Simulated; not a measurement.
# Photoemission of amorphous Li3PO4, part 3 of 8

Wanted: XPS lines and valence band of amorphous Li3PO4, from a random start taken through short hot and cool dynamics.

DFT, PBE, plane-wave PAW, scalar-relativistic; PAW set soft_1.

So far. Step 3 (Dynamics at 2400 K): Beyond half the shortest lattice vector, 3.8 Å, g(r) counts periodic images.

## Step 4: Dynamics at 1320 K

A short run with the thermostat set to 1320 K, starting from rest and too brief to equilibrate, lets it settle further; the cutoff and mesh are cut down, since only a plausible structure is wanted.

Contents of input.yaml:

```yaml
crystal:
  lattice:
    - [7.5885519432, 0.0, 0.0]
    - [0.0, 7.5885519432, 0.0]
    - [0.0, 0.0, 7.5885519432]
  atoms:
    - { symbol: Li, position: [0.2718440158, 0.7411942954, 0.3016855276] }
    - { symbol: Li, position: [0.5395293176, 1.1784044801, 0.481597394] }
    - { symbol: Li, position: [0.0573189464, 0.5143055945, 0.1834344265] }
    - { symbol: Li, position: [0.6525430348, 0.1867831293, 0.9077357133] }
    - { symbol: Li, position: [0.7346516681, 0.7960172995, 0.6744201966] }
    - { symbol: Li, position: [0.2353471436, 0.0097385406, 0.408150343] }
    - { symbol: Li, position: [0.0991981416, 0.4997745978, 0.5460182511] }
    - { symbol: Li, position: [1.0325348943, 0.9117317692, 1.0220480852] }
    - { symbol: Li, position: [0.3052450919, 1.5181321504, 0.8813194628] }
    - { symbol: Li, position: [0.6999535686, 0.4247389621, 0.1332031556] }
    - { symbol: Li, position: [0.9703315059, 0.1319831797, -0.2089120864] }
    - { symbol: Li, position: [0.5233550821, 0.5484976125, 0.4091510762] }
    - { symbol: Li, position: [1.2736363397, 1.229246669, 0.816425127] }
    - { symbol: Li, position: [0.6719667197, 0.522063385, 0.719282328] }
    - { symbol: Li, position: [0.4881742777, 0.8010858139, 0.0017971687] }
    - { symbol: P, position: [-0.125143223, 0.8759411738, 0.3862460171] }
    - { symbol: P, position: [0.3682654724, 0.3230885925, 0.2217744794] }
    - { symbol: P, position: [0.9740879779, 0.5155765809, 0.8871419584] }
    - { symbol: P, position: [0.3776379789, 0.8674851579, 0.654329383] }
    - { symbol: P, position: [0.725983622, 1.024183898, 0.2083556511] }
    - { symbol: O, position: [0.3846791942, 0.4037206707, 0.6814945139] }
    - { symbol: O, position: [-0.1697271078, 0.6866208162, 0.3632509383] }
    - { symbol: O, position: [0.4194344142, 0.2810530574, 0.9995916144] }
    - { symbol: O, position: [0.9197100385, -0.0285213401, 0.5543124762] }
    - { symbol: O, position: [0.2798876123, 0.739856881, 0.5561325514] }
    - { symbol: O, position: [0.0065995961, 0.3601833378, 0.7414852711] }
    - { symbol: O, position: [0.8359051774, 1.0767310005, 0.9907172527] }
    - { symbol: O, position: [0.5449842169, 0.5952288771, 0.1589715011] }
    - { symbol: O, position: [0.4800725941, 0.959745424, 0.5091692949] }
    - { symbol: O, position: [0.7303172584, 0.2065419948, 0.3052003227] }
    - { symbol: O, position: [0.113107687, 0.644538265, -0.0454502642] }
    - { symbol: O, position: [0.3408400676, 0.5733997404, 0.1332052654] }
    - { symbol: O, position: [0.5322618974, 0.9835284916, 0.1393955496] }
    - { symbol: O, position: [0.5093941364, 0.7636978575, 0.7749986206] }
    - { symbol: O, position: [0.9042018534, 0.4592679797, 1.0615184233] }
    - { symbol: O, position: [0.2300359396, -0.0159361185, 0.77986033] }
    - { symbol: O, position: [-0.1139443808, 0.6320595476, 0.7399330004] }
    - { symbol: O, position: [0.0730470668, 0.8212128089, 0.2738519401] }
    - { symbol: O, position: [0.1792819409, 0.2570547937, 0.2951926308] }
    - { symbol: O, position: [0.5647827685, 0.2841645943, 0.6783084185] }
kpoints:
  mp_grid: { grid: [1, 1, 1] }
scf:
  occupations: { method: fermi_dirac, width: 0.1 }
  n_extra_bands: 26
hamiltonian:
  xc: pbe
  pseudopotentials: { kind: paw, paw: { folder: soft_1 } }
output:
  forces: true
basis:
  ecutwfc: 320
md:
  timestep: 1.5
  n_steps: 396
  ensemble: nvt_langevin
  temperature: 1320
  seed: 2
```

Command:

```bash
$ dft run input.yaml --threads 8 --pin off --max-ram 23552MiB --backend cpu --events-out ev --progress --plain --runs-dir out
```

Numbers of over 12 decimals in the logs are rounded to 6 here.

Log:

```text
[...]
Crystal: 40 atoms, lattice volume = 436.995 Å³
Basis set: ecut = 320 eV, 5695 PW (Γ), exchange–correlation on 90×90×90 points (8 copies of the dense FFT grid, shifted against one another)
Bands: 121, of which v1, the nominal top of the filled ones, is band 95 counted from 1 (94 counted from 0)
Symmetry: 1 space group operations
k-points: 1
[...]
SCF iter   1: F=—  HF=-18223.659231 eV  |F-HF|=—  |Δ(HF+E_count)|=         —  Δρ=9.93e-2  dr2=4.34e1  ethr=3.10e-3  ⟨swp⟩=7.0  Hψ=541  notcnv=0  defer=8
[...]
SCF iter  11: F=-18211.606497 eV  HF=-18211.606497 eV  |F-HF|=7.49e-10  |Δ(HF+E_count)|=   2.86e-8  Δρ=1.13e-6  dr2=5.53e-9  ethr=2.11e-11  ⟨swp⟩=5.0  Hψ=418  notcnv=0
SCF 1 converged in 11 iterations: F = -18211.606497 eV  dr2 = 5.53e-9
[...]
md step     0: t =     0.00 fs  T =     0.0 K  F+E_penalty+E_count = -18211.60649670 eV  E_kin = 0.000000 eV  (11 SCF iters)
[...]
SCF iter   8: F=-18211.873924 eV  HF=-18211.873924 eV  |F-HF|=1.94e-9  |Δ(HF+E_count)|=   6.27e-8  Δρ=2.17e-6  dr2=1.94e-8  ethr=2.11e-11  ⟨swp⟩=5.0  Hψ=412  notcnv=0
SCF 2 converged in 8 iterations: F = -18211.873924 eV  dr2 = 1.94e-8
md step     1: t =     1.50 fs  T =    95.6 K  F+E_penalty+E_count = -18211.87392374 eV  E_kin = 0.494289 eV  (8 SCF iters)
[...]
SCF iter   9: F=-18212.615323 eV  HF=-18212.615323 eV  |F-HF|=8.42e-9  |Δ(HF+E_count)|=   4.84e-8  Δρ=2.38e-6  dr2=2.48e-8  ethr=2.11e-11  ⟨swp⟩=5.0  Hψ=401  notcnv=0
SCF 3 converged in 9 iterations: F = -18212.615323 eV  dr2 = 2.48e-8
md step     2: t =     3.00 fs  T =   281.0 K  F+E_penalty+E_count = -18212.61532265 eV  E_kin = 1.452801 eV  (9 SCF iters)
[... from here on, the SCF cycles and remarks between the steps are left out ...]
md step     3: t =     4.50 fs  T =   523.9 K  F+E_penalty+E_count = -18213.67528760 eV  E_kin = 2.708616 eV  (10 SCF iters)
md step     4: t =     6.00 fs  T =   703.4 K  F+E_penalty+E_count = -18214.82238687 eV  E_kin = 3.636808 eV  (10 SCF iters)
md step     5: t =     7.50 fs  T =   967.5 K  F+E_penalty+E_count = -18215.91997523 eV  E_kin = 5.002575 eV  (8 SCF iters)
md step     6: t =     9.00 fs  T =  1237.6 K  F+E_penalty+E_count = -18216.87770591 eV  E_kin = 6.398668 eV  (8 SCF iters)
md step     7: t =    10.50 fs  T =  1339.4 K  F+E_penalty+E_count = -18217.53853943 eV  E_kin = 6.925046 eV  (8 SCF iters)
md step     8: t =    12.00 fs  T =  1409.8 K  F+E_penalty+E_count = -18217.86317861 eV  E_kin = 7.289468 eV  (8 SCF iters)
md step     9: t =    13.50 fs  T =  1474.1 K  F+E_penalty+E_count = -18217.88407077 eV  E_kin = 7.621610 eV  (7 SCF iters)
md step    10: t =    15.00 fs  T =  1453.2 K  F+E_penalty+E_count = -18217.65094173 eV  E_kin = 7.513643 eV  (10 SCF iters)
md step    11: t =    16.50 fs  T =  1349.8 K  F+E_penalty+E_count = -18217.32184248 eV  E_kin = 6.978929 eV  (8 SCF iters)
md step    12: t =    18.00 fs  T =  1308.8 K  F+E_penalty+E_count = -18217.02528174 eV  E_kin = 6.767041 eV  (8 SCF iters)
md step    13: t =    19.50 fs  T =  1147.3 K  F+E_penalty+E_count = -18216.82592635 eV  E_kin = 5.932197 eV  (7 SCF iters)
md step    14: t =    21.00 fs  T =  1184.4 K  F+E_penalty+E_count = -18216.76799606 eV  E_kin = 6.123883 eV  (8 SCF iters)
md step    15: t =    22.50 fs  T =  1203.7 K  F+E_penalty+E_count = -18216.80266571 eV  E_kin = 6.223718 eV  (8 SCF iters)
md step    16: t =    24.00 fs  T =  1173.2 K  F+E_penalty+E_count = -18216.90627434 eV  E_kin = 6.066009 eV  (8 SCF iters)
md step    17: t =    25.50 fs  T =  1238.7 K  F+E_penalty+E_count = -18217.04268182 eV  E_kin = 6.404342 eV  (8 SCF iters)
md step    18: t =    27.00 fs  T =  1269.2 K  F+E_penalty+E_count = -18217.19431225 eV  E_kin = 6.562496 eV  (8 SCF iters)
md step    19: t =    28.50 fs  T =  1246.9 K  F+E_penalty+E_count = -18217.36686945 eV  E_kin = 6.446900 eV  (8 SCF iters)
md step    20: t =    30.00 fs  T =  1251.2 K  F+E_penalty+E_count = -18217.50871331 eV  E_kin = 6.469123 eV  (10 SCF iters)
md step    21: t =    31.50 fs  T =  1272.6 K  F+E_penalty+E_count = -18217.57092911 eV  E_kin = 6.580072 eV  (8 SCF iters)
md step    22: t =    33.00 fs  T =  1291.5 K  F+E_penalty+E_count = -18217.54715088 eV  E_kin = 6.677750 eV  (8 SCF iters)
md step    23: t =    34.50 fs  T =  1179.2 K  F+E_penalty+E_count = -18217.44432924 eV  E_kin = 6.096758 eV  (8 SCF iters)
md step    24: t =    36.00 fs  T =  1226.0 K  F+E_penalty+E_count = -18217.36211187 eV  E_kin = 6.338850 eV  (8 SCF iters)
md step    25: t =    37.50 fs  T =  1269.9 K  F+E_penalty+E_count = -18217.40490890 eV  E_kin = 6.565944 eV  (8 SCF iters)
md step    26: t =    39.00 fs  T =  1316.7 K  F+E_penalty+E_count = -18217.53948764 eV  E_kin = 6.807987 eV  (8 SCF iters)
md step    27: t =    40.50 fs  T =  1361.0 K  F+E_penalty+E_count = -18217.71023452 eV  E_kin = 7.036990 eV  (8 SCF iters)
md step    28: t =    42.00 fs  T =  1433.6 K  F+E_penalty+E_count = -18217.86762609 eV  E_kin = 7.412375 eV  (8 SCF iters)
md step    29: t =    43.50 fs  T =  1432.2 K  F+E_penalty+E_count = -18217.94582369 eV  E_kin = 7.405282 eV  (7 SCF iters)
md step    30: t =    45.00 fs  T =  1383.7 K  F+E_penalty+E_count = -18217.92401709 eV  E_kin = 7.154193 eV  (10 SCF iters)
md step    31: t =    46.50 fs  T =  1365.7 K  F+E_penalty+E_count = -18217.81564667 eV  E_kin = 7.061057 eV  (8 SCF iters)
md step    32: t =    48.00 fs  T =  1341.8 K  F+E_penalty+E_count = -18217.70040465 eV  E_kin = 6.937506 eV  (8 SCF iters)
md step    33: t =    49.50 fs  T =  1270.7 K  F+E_penalty+E_count = -18217.63130768 eV  E_kin = 6.570076 eV  (8 SCF iters)
md step    34: t =    51.00 fs  T =  1268.0 K  F+E_penalty+E_count = -18217.65795667 eV  E_kin = 6.556056 eV  (8 SCF iters)
md step    35: t =    52.50 fs  T =  1247.2 K  F+E_penalty+E_count = -18217.77109090 eV  E_kin = 6.448706 eV  (8 SCF iters)
md step    36: t =    54.00 fs  T =  1256.8 K  F+E_penalty+E_count = -18217.91073552 eV  E_kin = 6.498184 eV  (8 SCF iters)
md step    37: t =    55.50 fs  T =  1274.9 K  F+E_penalty+E_count = -18218.09481137 eV  E_kin = 6.591502 eV  (7 SCF iters)
md step    38: t =    57.00 fs  T =  1356.1 K  F+E_penalty+E_count = -18218.36560730 eV  E_kin = 7.011635 eV  (8 SCF iters)
md step    39: t =    58.50 fs  T =  1461.5 K  F+E_penalty+E_count = -18218.72104703 eV  E_kin = 7.556550 eV  (8 SCF iters)
[...]
md step    56: t =    84.00 fs  T =  1322.2 K  F+E_penalty+E_count = -18217.73850983 eV  E_kin = 6.836437 eV  (8 SCF iters)
md step    57: t =    85.50 fs  T =  1336.1 K  F+E_penalty+E_count = -18217.62081621 eV  E_kin = 6.908199 eV  (8 SCF iters)
md step    58: t =    87.00 fs  T =  1320.8 K  F+E_penalty+E_count = -18217.35468794 eV  E_kin = 6.829201 eV  (7 SCF iters)
md step    59: t =    88.50 fs  T =  1253.4 K  F+E_penalty+E_count = -18217.03791002 eV  E_kin = 6.480820 eV  (8 SCF iters)
md step    60: t =    90.00 fs  T =  1235.6 K  F+E_penalty+E_count = -18216.81688385 eV  E_kin = 6.388381 eV  (10 SCF iters)
md step    61: t =    91.50 fs  T =  1297.1 K  F+E_penalty+E_count = -18216.78120316 eV  E_kin = 6.706509 eV  (7 SCF iters)
md step    62: t =    93.00 fs  T =  1352.2 K  F+E_penalty+E_count = -18216.88736556 eV  E_kin = 6.991174 eV  (7 SCF iters)
md step    63: t =    94.50 fs  T =  1387.2 K  F+E_penalty+E_count = -18217.11961821 eV  E_kin = 7.172508 eV  (8 SCF iters)
md step    64: t =    96.00 fs  T =  1310.6 K  F+E_penalty+E_count = -18217.43853589 eV  E_kin = 6.776136 eV  (8 SCF iters)
md step    65: t =    97.50 fs  T =  1379.1 K  F+E_penalty+E_count = -18217.71217399 eV  E_kin = 7.130566 eV  (7 SCF iters)
md step    66: t =    99.00 fs  T =  1420.3 K  F+E_penalty+E_count = -18217.83372156 eV  E_kin = 7.343476 eV  (8 SCF iters)
SCF iter   1: F=—  HF=-18217.805517 eV  |F-HF|=—  |Δ(HF+E_count)|=         —  Δρ=9.09e-4  dr2=1.64e-3  ethr=1.16e-5  ⟨swp⟩=5.0  Hψ=323  notcnv=0  defer=16
[...]
SCF iter   8: F=-18217.806767 eV  HF=-18217.806767 eV  |F-HF|=9.02e-10  |Δ(HF+E_count)|=   7.96e-9  Δρ=1.62e-6  dr2=9.59e-9  ethr=2.11e-11  ⟨swp⟩=5.0  Hψ=378  notcnv=0
SCF 68 converged in 8 iterations: F = -18217.806767 eV  dr2 = 9.59e-9
md step    67: t =   100.50 fs  T =  1415.6 K  F+E_penalty+E_count = -18217.80676714 eV  E_kin = 7.319256 eV  (8 SCF iters)
SCF iter   1: F=—  HF=-18217.650979 eV  |F-HF|=—  |Δ(HF+E_count)|=         —  Δρ=9.55e-4  dr2=1.81e-3  ethr=8.63e-6  ⟨swp⟩=5.0  Hψ=337  notcnv=0  defer=16
[...]
SCF iter   8: F=-18217.651912 eV  HF=-18217.651912 eV  |F-HF|=3.53e-9
```

Elapsed: 7.4 min, on 8 threads of Arm Neoverse N1, shared host; peak memory 0.47 GiB.

Rows from the run:

| time (fs) | T (K) | potential (meV/atom) |
| --- | --- | --- |
| 0.0 | 0 | 0.0 |
| 39.0 | 1317 | -148.3 |
| 79.5 | 1193 | -147.1 |
| 118.5 | 1325 | -118.6 |
| 159.0 | 1384 | -130.7 |
| 198.0 | 1683 | -205.2 |
| 237.0 | 1789 | -252.7 |
| 277.5 | 1717 | -249.5 |
| 316.5 | 1395 | -241.3 |
| 357.0 | 1384 | -286.1 |
| 396.0 | 1241 | -291.1 |
| 435.0 | 1106 | -290.2 |
| 475.5 | 1078 | -301.6 |
| 514.5 | 1316 | -353.0 |
| 555.0 | 1034 | -308.1 |
| 594.0 | 1110 | -291.4 |

Mean square displacement at the end: Li 4.3 Å², P 0.31 Å², O 1.3 Å².

Positions (Å) and forces (eV/Å) at 594.0 fs:

```xyz
40
Lattice="7.589 0.000 0.000 0.000 7.589 0.000 0.000 0.000 7.589" Properties=species:S:1:pos:R:3:forces:R:3 pbc="T T T"
Li    3.113    6.803    2.077    0.440   -0.042   -0.748
Li    3.981    9.091    3.480   -0.076   -0.664    0.230
Li    0.743    5.316    2.770    0.684   -1.451    0.432
Li    2.749    1.383    6.643    0.242    0.015    0.211
Li    5.745   10.123    6.088    0.095   -0.534    0.449
Li   -0.869    2.628    3.549   -0.084   -0.140   -0.003
Li    0.265    6.902    4.932   -0.245    0.292   -0.962
Li    8.066    7.237    7.380    0.797   -0.451   -0.064
Li    3.021   12.720    7.254   -0.282   -0.381    0.278
Li    5.603    4.174    1.315   -0.624   -0.967   -0.122
Li    7.568    2.597    0.541    0.257   -0.339    0.447
Li    3.553    3.991    3.643    0.497   -0.125   -0.098
Li    9.122   11.187    4.637    0.138   -1.569    0.101
Li    4.925    4.877    5.499    1.340   -1.798    0.042
Li    5.653    6.908   -1.884   -0.238    0.656   -0.263
P    -1.515    6.853    2.500    1.594    5.408    2.186
P     2.200    3.088    1.779   -2.939    2.241   -1.474
P     7.473    4.462    6.466   -0.629    5.923   -3.926
P     2.635    6.502    4.844   -5.965    3.250    0.474
P     5.483    8.280    0.753    0.274    1.876   -0.263
O     3.938    3.046    5.681    0.996    0.038   -1.336
O    -2.275    5.637    2.183   -1.525   -1.262    0.932
O     1.966    2.115    8.212    0.243   -0.079   -0.265
O     5.658    0.186    3.809    1.135   -1.829   -2.421
O     1.741    5.257    4.462    2.103    2.206   -1.685
O     0.087    3.177    5.711   -0.108   -2.724    0.075
O     6.538    8.179    7.023   -2.341    0.051    1.912
O     3.181    4.317    1.570   -0.196   -0.680   -0.410
O     2.984    7.450    3.726    0.052   -0.601   -1.275
O     5.542    2.207    1.249    1.698   -0.953    0.151
O     1.177    5.078   -0.619   -0.417   -0.251    1.287
O     2.384    2.577    3.178    2.189   -1.673    2.166
O     3.976    8.108    0.479    0.656   -1.972   -0.328
O     3.744    6.071    5.669    4.413   -1.387    2.864
O     6.252    4.605    7.343   -0.633   -1.399    0.966
O     1.732   -0.122    5.852    0.681   -0.785   -0.986
O    -0.739    5.474    5.210   -0.171   -0.988    1.626
O     0.030    6.768    2.493   -0.994    1.244   -0.720
O     0.745    3.681    2.003   -1.800    0.329   -0.252
O     4.973    2.668    4.476   -1.257    1.512    0.775
```

The pair distribution g(r) has structure finer than the step of the table below, so its rows give means over 0.25 Å, whole bins alone (the curve runs from 0.0332 to 5.28 Å). Peaks (Å: height): O–O 2.556: 3.31, 3.220: 1.83, 3.818: 1.53, 5.013: 1.59; O–Li 1.826: 3.08, 1.959: 3.01, 4.216: 1.57, 4.482: 1.33; O–P 1.560: 18.0; Li–Li 2.291: 1.66, 2.756: 1.69, 2.955: 2.20, 3.220: 2.08; Li–P 2.623: 2.03, 2.955: 5.00, 3.220: 3.37, 5.146: 1.98.

From the last frames. Table of pair distribution g(r) by r; means over each step:

| r (Å) | O–O | O–Li | O–P | Li–Li | Li–P |
| --- | --- | --- | --- | --- | --- |
| 1.00 | 0 | 0 | 0 | 0 | 0 |
| 1.25 | 0 | 0 | 0.0887 | 0 | 0 |
| 1.50 | 0.147 | 0.0107 | 8.69 | 0 | 0 |
| 1.75 | 0.119 | 2.24 | 1.58 | 0 | 0 |
| 2.00 | 0 | 2.48 | 0 | 0.0250 | 0 |
| 2.25 | 0.251 | 1.22 | 0 | 0.894 | 0.0582 |
| 2.50 | 2.02 | 0.836 | 0 | 0.665 | 1.24 |
| 2.75 | 1.27 | 0.735 | 0.142 | 1.01 | 1.94 |
| 3.00 | 1.05 | 0.719 | 0.759 | 1.44 | 3.18 |
| 3.25 | 1.46 | 0.985 | 0.682 | 1.62 | 2.23 |
| 3.50 | 0.891 | 0.821 | 1.06 | 1.06 | 0.820 |
| 3.75 | 1.32 | 0.993 | 0.874 | 1.06 | 0.496 |
| 4.00 | 0.720 | 1.07 | 1.43 | 0.956 | 0.498 |
| 4.25 | 0.629 | 1.34 | 1.39 | 0.732 | 0.527 |
| 4.50 | 0.717 | 1.07 | 1.17 | 0.781 | 0.578 |
| 4.75 | 0.961 | 0.879 | 1.16 | 0.674 | 0.981 |
| 5.00 | 1.26 | 0.955 | 0.796 | 1.11 | 0.914 |

Beyond half the shortest lattice vector, 3.8 Å, g(r) counts periodic images.

This step gave:

```
free energy       : -18223.2620 eV
Fermi energy      : 4.624 eV
gap by band count : 2.974 eV
```

(Part 3 of 8 ends here.)

[Logs are printed without paths, hosts, clocks, repeated set-up lines and the standing remarks that a program may print on its own settings, such as how far it seeks lower states.]

[Hosts, paths, dates, database ids (printed as entryN), source tags and the programs' standing remarks are cut or masked in the printed files.]

[Maps of the electrostatic potential energy from the program leave out the sawtooth potential of an applied field or a dipole correction, so their vacuum need not be flat; work functions include it.]
